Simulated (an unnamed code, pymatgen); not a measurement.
## Indexing a powder pattern

A single-phase powder gives the lines below with Fe Kα (mean) X-rays, λ = 1.93735 Å. It contains Na and N.

Calculated pattern (pymatgen): kinematic powder X-ray diffraction, neutral independent atoms without anomalous dispersion, Lorentz-polarisation factor of an unpolarised beam without monochromator, isotropic B of 1.58 Å² (Na) and 1.62 Å² (N). Listed are lines of intensity 0.1 or more between 5° and 150°.

```tsv
2θ (°)	I
30.774	1.7
42.463	8.8
53.352	100.0
64.102	14.8
77.694	21.1
79.951	3.2
85.853	0.1
92.818	1.1
100.951	11.5
110.493	17.0
121.975	9.6
127.763	1.5
146.725	1.8
```

**Task.** Index the lines, give the cell and say what the absences tell of the space group.

The lines index on hexagonal axes, where 1/d² = 4(h² + hk + k²)/(3a²) + l²/c². Least squares over the listed lines gives 4/(3a²) = 0.139765 and 1/c² = 0.075030 Å⁻².

| 2θ (°) | 1/d² obs | hkl | 1/d² calc |
| --- | --- | --- | --- |
| 30.774 | 0.07503 | 001 | 0.07503 |
| 42.463 | 0.13976 | 100 | 0.13977 |
| 53.352 | 0.21480 | 101 | 0.21480 |
| 64.102 | 0.30012 | 002 | 0.30012 |
| 77.694 | 0.41929 | 110 | 0.41930 |
| 79.951 | 0.43988 | 102 | 0.43989 |
| 85.853 | 0.49433 | 111 | 0.49433 |
| 92.818 | 0.55906 | 200 | 0.55906 |
| 100.951 | 0.63409 | 201 | 0.63409 |
| 110.493 | 0.71941 | 112 | 0.71942 |
| 121.975 | 0.81504 | 103 | 0.81504 |
| 127.763 | 0.85918 | 202 | 0.85918 |
| 146.725 | 0.97836 | 210 | 0.97836 |

Cell: a = 3.0887 Å, c = 3.6508 Å; volume 30.2 Å³.

In the true structure no condition holds for general hkl: the lattice is primitive. The space group sets no further condition on zones or rows. Absences alone leave P3, P-3, P312, P321, P3m1, P31m, P-31m, P-3m1, P6, P-6, P6/m, P622, P6mm, P-6m2, P-62m and P6/mmm; intensities must choose among them.

The lines alone don't give the cell's content. In the model, 1 formula unit of NaN2 fills the cell, 10.1 Å³ a site, density 2.81 g/cm³.

The structure behind the pattern is NaN₂ in P6/mmm (no. 191):

| site | atom | x | y | z |
| --- | --- | --- | --- | --- |
| 1a | Na | 0 | 0 | 0 |
| 2d | N | 2/3 | 1/3 | 1/2 |

The structure is made up (other elements in a known structure type) and was relaxed with DFT (r2SCAN) in that symmetry; it need not be stable.

Measured cost of the runs behind these results (NaN2), all on 4 threads of Arm Neoverse V2, shared host:

| program | run | level | atoms | k-mesh | cutoff | wall time |
| --- | --- | --- | --- | --- | --- | --- |
| pymatgen | X-ray powder pattern | – | – | – | – | 1.2 s |
| unnamed code | cell relaxation | r2SCAN | 3 | 9×9×7 | 500 eV | 7.7 s |

[Logs are printed without paths, hosts, clocks, repeated set-up lines and the standing remarks that a program may print on its own settings, such as how far it seeks lower states.]

[A formula made up here can match a known compound.]
